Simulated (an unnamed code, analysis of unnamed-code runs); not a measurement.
# CsFeCl4 (Pnma): a line between two Cl sites for an added hole

Question: does an added hole stay on the Cl atom where it is started in CsFeCl4 (Pnma), and if so, how high is the barrier for a hop to another Cl site nearby? Model: a cell of 48 host atoms.

Main program and level: unnamed code; plane-wave PAW DFT, PBEsol+U; relaxation of all atoms of a supercell at fixed charge in a uniform background; PAW set soft_1.

**1. Starting point**

The cell holds 48 atoms: 8 Cs, 8 Fe and 32 Cl. Cell: a = 11.835 Å, b = 15.038 Å, c = 13.608 Å, α = 48.5°, β = 72.1°, γ = 59.4°. It derives from CsFeCl4 (space group Pnma). Nearest the centre at fractional (0.500, 0.500, 0.500): Cl31 at 1.86 Å, Cl24 at 1.86 Å, Cs8 at 3.14 Å, Cs5 at 3.14 Å, Fe15 at 3.39 Å, Fe14 at 3.39 Å, Cl30 at 3.96 Å, Cl21 at 3.96 Å.

Hubbard terms: Fe d 4.0 eV, Cl p 5.0 eV. They were chosen, not fitted, to curb self-interaction in the shells named, the trial site's among them. The two sites are Cl31 and Cl24. The cell's shortest repeat is 11.8 Å. The host's moments were started antiferromagnetic in the unit cell, high spin.

**2. The cell without the carrier**

The neutral cell is relaxed first, from small random displacements, so that bond lengths and moments with the carrier can be set beside those of a relaxed cell without it.

Contents of neutral.relax/input.yaml:

```yaml
crystal:
  lattice:
    - [0.0, 7.0393401, 9.51363186]
    - [11.64609851, 0.0, 9.51363186]
    - [11.64609851, 7.0393401, 0.0]
  atoms:
    - { symbol: Cs, position: [0.455886, 0.890036, 0.794114] }
    - { symbol: Cs, position: [0.955886, 0.390036, 0.294114] }
    - { symbol: Cs, position: [0.044114, 0.609964, 0.705886] }
    - { symbol: Cs, position: [0.544114, 0.109964, 0.205886] }
    - { symbol: Cs, position: [0.390036, 0.455886, 0.359964] }
    - { symbol: Cs, position: [0.890036, 0.955886, 0.859964] }
    - { symbol: Cs, position: [0.109964, 0.044114, 0.140036] }
    - { symbol: Cs, position: [0.609964, 0.544114, 0.640036] }
    - { symbol: Fe, position: [0.243764, 0.55242, 0.006236], spin: 5.0 }
    - { symbol: Fe, position: [0.743764, 0.05242, 0.506236], spin: 5.0 }
    - { symbol: Fe, position: [0.256236, 0.94758, 0.493764], spin: -5.0 }
    - { symbol: Fe, position: [0.756236, 0.44758, 0.993764], spin: -5.0 }
    - { symbol: Fe, position: [0.05242, 0.243764, 0.69758], spin: 5.0 }
    - { symbol: Fe, position: [0.55242, 0.743764, 0.19758], spin: 5.0 }
    - { symbol: Fe, position: [0.44758, 0.256236, 0.80242], spin: -5.0 }
    - { symbol: Fe, position: [0.94758, 0.756236, 0.30242], spin: -5.0 }
    - { symbol: Cl, position: [0.210496, 0.125871, 0.286245] }
    - { symbol: Cl, position: [0.710496, 0.625871, 0.786245] }
    - { symbol: Cl, position: [0.036245, 0.627388, 0.960496] }
    - { symbol: Cl, position: [0.536245, 0.127388, 0.460496] }
    - { symbol: Cl, position: [0.125871, 0.710496, 0.377388] }
    - { symbol: Cl, position: [0.625871, 0.210496, 0.877388] }
    - { symbol: Cl, position: [0.127388, 0.036245, 0.875871] }
    - { symbol: Cl, position: [0.627388, 0.536245, 0.375871] }
    - { symbol: Cl, position: [0.289504, 0.374129, 0.213755] }
    - { symbol: Cl, position: [0.789504, 0.874129, 0.713755] }
    - { symbol: Cl, position: [0.463755, 0.872612, 0.539504] }
    - { symbol: Cl, position: [0.963755, 0.372612, 0.039504] }
    - { symbol: Cl, position: [0.374129, 0.789504, 0.122612] }
    - { symbol: Cl, position: [0.874129, 0.289504, 0.622612] }
    - { symbol: Cl, position: [0.372612, 0.463755, 0.624129] }
    - { symbol: Cl, position: [0.872612, 0.963755, 0.124129] }
    - { symbol: Cl, position: [0.502545, 0.131654, 0.747455] }
    - { symbol: Cl, position: [1.002545, 0.631654, 0.247455] }
    - { symbol: Cl, position: [-0.002544, 0.368346, 0.752544] }
    - { symbol: Cl, position: [0.497456, 0.868346, 0.252544] }
    - { symbol: Cl, position: [0.131654, 1.002545, 0.618346] }
    - { symbol: Cl, position: [0.631654, 0.502545, 0.118346] }
    - { symbol: Cl, position: [0.368346, 0.497456, 0.881654] }
    - { symbol: Cl, position: [0.868346, -0.002544, 0.381654] }
    - { symbol: Cl, position: [0.298853, 0.232129, 0.951147] }
    - { symbol: Cl, position: [0.798853, 0.732129, 0.451147] }
    - { symbol: Cl, position: [0.201147, 0.267871, 0.548853] }
    - { symbol: Cl, position: [0.701147, 0.767871, 0.048853] }
    - { symbol: Cl, position: [0.232129, 0.798853, 0.517871] }
    - { symbol: Cl, position: [0.732129, 0.298853, 1.017871] }
    - { symbol: Cl, position: [0.267871, 0.701147, -0.017871] }
    - { symbol: Cl, position: [0.767871, 0.201147, 0.482129] }
basis:
  ecutwfc: 420
  xc_grid: 2
hamiltonian:
  xc: pbesol
  hubbard:
    sites:
      - { species: Fe, l: d, u_eff: 4.0 }
      - { species: Cl, l: p, u_eff: 5.0 }
    projectors: ortho-atomic
  pseudopotentials: { kind: paw, paw: { folder: soft_1 }, xc_functional: pbe }
kpoints:
  mp_grid: { grid: [1, 1, 1] }
magnetization:
  spin_polarized: true
  initial_magnetization: 0
  spin_locking: { lock_magnetization: hard }
scf:
  occupations: { method: fermi_dirac, width: 0.01 }
  max_iter: 120
  lower_state_search: "off"
output:
  forces: true
relax:
  f_tol: 0.02
  max_steps: 70
  random_displacement: { amplitude: 0.04, seed: 5183 }
checkpoint:
  write: "../neutral.relax.run"
  compress: false
  write_wavefunctions: true
  write_every: 100000
```

Run with:

```sh
$ dft run input.yaml --threads 4 --pin off --max-ram 9420MiB --backend cpu --events-out ev --progress --plain --runs-dir out
```

Numbers of over 12 decimals in the logs are rounded to 6 here.

Log:

```text
[... repeated set-up lines and file paths are left out, and long positions are rounded to six places ...]
Engine: dft, x86_64-unknown-linux-gnu
Pseudopotentials: kind: paw
Pseudopotential: Cs, paw, valence charge 9, recommended cutoff 420 eV (normal), soft_1/Cs.paw
Pseudopotential: Fe, paw, valence charge 16, recommended cutoff 420 eV (normal), soft_1/Fe.paw
Pseudopotential: Cl, paw, valence charge 7, recommended cutoff 420 eV (normal), soft_1/Cl.paw
Functional definition: PBEsol
  exchange = pbesol_x
  correlation = pbesol_c
Crystal: 48 atoms, lattice volume = 1559.871 Å³
Basis set: ecut = 420 eV, 30519 PW (Γ), exchange–correlation on 160×216×192 points (8 copies of the dense FFT grid, shifted against one another)
Bands: 260, of which v1, the nominal top of the filled ones, is band 212 counted from 1 (211 counted from 0)
Symmetry: 1 space group operations
k-points: 1
Non-local potential: Cs, projectors of the file, l = 0: 3, l = 1: 2, l = 2: 2, l = 3: 2
Non-local potential: Fe, projectors of the file, l = 0: 3, l = 1: 2, l = 2: 3, l = 3: 1
Non-local potential: Cl, projectors of the file, l = 0: 2, l = 1: 2, l = 2: 1
PAW form: soft (Blöchl's): semilocal exchange-correlation on the pseudo side does not see the compensation charge
PAW frozen core: Cs, regenerated for the run's functional, and the local potential with it (the file was generated under x = pbe(κ = 0.804, μ = 0.219515), c = pbe(β = 0.066725))
PAW frozen core: Fe, regenerated for the run's functional, and the local potential with it (the file was generated under x = pbe(κ = 0.804, μ = 0.219515), c = pbe(β = 0.066725))
[...]
atom  21  Cl    -0.00327474     0.00556245     0.00200719
  atom  22  Cl    -0.00262081    -0.00212873    -0.00685174
  [... 1 atom left out ...]
  atom  24  Cl     0.00281350    -0.00063594     0.00215882
  [... 4 atoms left out ...]
  atom  29  Cl     0.00454483    -0.00092575     0.00110081
  atom  30  Cl     0.00271262     0.00082136     0.00741257
  atom  31  Cl    -0.00390429    -0.00334250    -0.00083326
  [... 17 atoms left out ...]
  max |Σ_I F_I| component: 7.29e-5 eV/Å
--- Band table (eV) ---
  k-point 0 ↑: bands = ["-90.6700", "-90.6677", "-90.6635", "-90.6616", [... 252 left out ...] "8.9670", "9.0505", "9.0518", "9.1059"]
  k-point 0 ↓: bands = ["-90.6691", "-90.6676", "-90.6653", "-90.6639", [... 252 left out ...] "8.9694", "9.0488", "9.0517", "9.1051"]
Occupation matrices written to <dir>
--- Relaxed structure (4 steps of the walk, 4 accepted, 0 SCFs on fresh bases) ---
  F+E_penalty+E_count = -114239.49531808 eV   max|allowed force component| = 9.674e-3 eV/Å
  atoms:
    - { symbol: Cs, position: [0.456662, 0.890909, 0.793581] }
    - { symbol: Cs, position: [0.956273, 0.391071, 0.293108] }
    [... 2 atoms left out ...]
    - { symbol: Cs, position: [0.389981, 0.457586, 0.357845] }
    [... 2 atoms left out ...]
    - { symbol: Cs, position: [0.608785, 0.544022, 0.640819] }
    [... 5 atoms left out ...]
    - { symbol: Fe, position: [0.553901, 0.746201, 0.196631] }
    - { symbol: Fe, position: [0.447447, 0.252695, 0.803753] }
    [... 5 atoms left out ...]
    - { symbol: Cl, position: [0.124442, 0.707631, 0.378250] }
    - { symbol: Cl, position: [0.625206, 0.208247, 0.878013] }
    [... 1 atom left out ...]
    - { symbol: Cl, position: [0.628302, 0.539037, 0.375060] }
    [... 4 atoms left out ...]
    - { symbol: Cl, position: [0.375671, 0.792773, 0.120971] }
    - { symbol: Cl, position: [0.875042, 0.292702, 0.621030] }
    - { symbol: Cl, position: [0.370875, 0.459884, 0.625503] }
    [... 17 atoms left out ...]
[key lines of the parts left out:]
SCF converged after 4 iterations
Magnetization: 0.0000 μB (212.0000 up, 212.0000 down)
Free energy (F): -114239.495318 eV
Fermi energy:    0.653874 (↑ 0.653906, ↓ 0.653840) eV
```

Wall time 54 s (4 threads of Intel Xeon at 2.60GHz (Ice Lake), shared host); peak memory 2.8 GiB.

The largest displacement from an ideal site is 0.065 Å.

(Continued in part 2 of 3.)

[Logs are printed without paths, hosts, clocks, repeated set-up lines and the standing remarks that a program may print on its own settings, such as how far it seeks lower states.]

[Hosts, paths, dates, database ids (printed as entryN), source tags and the programs' standing remarks are cut or masked in the printed files.]
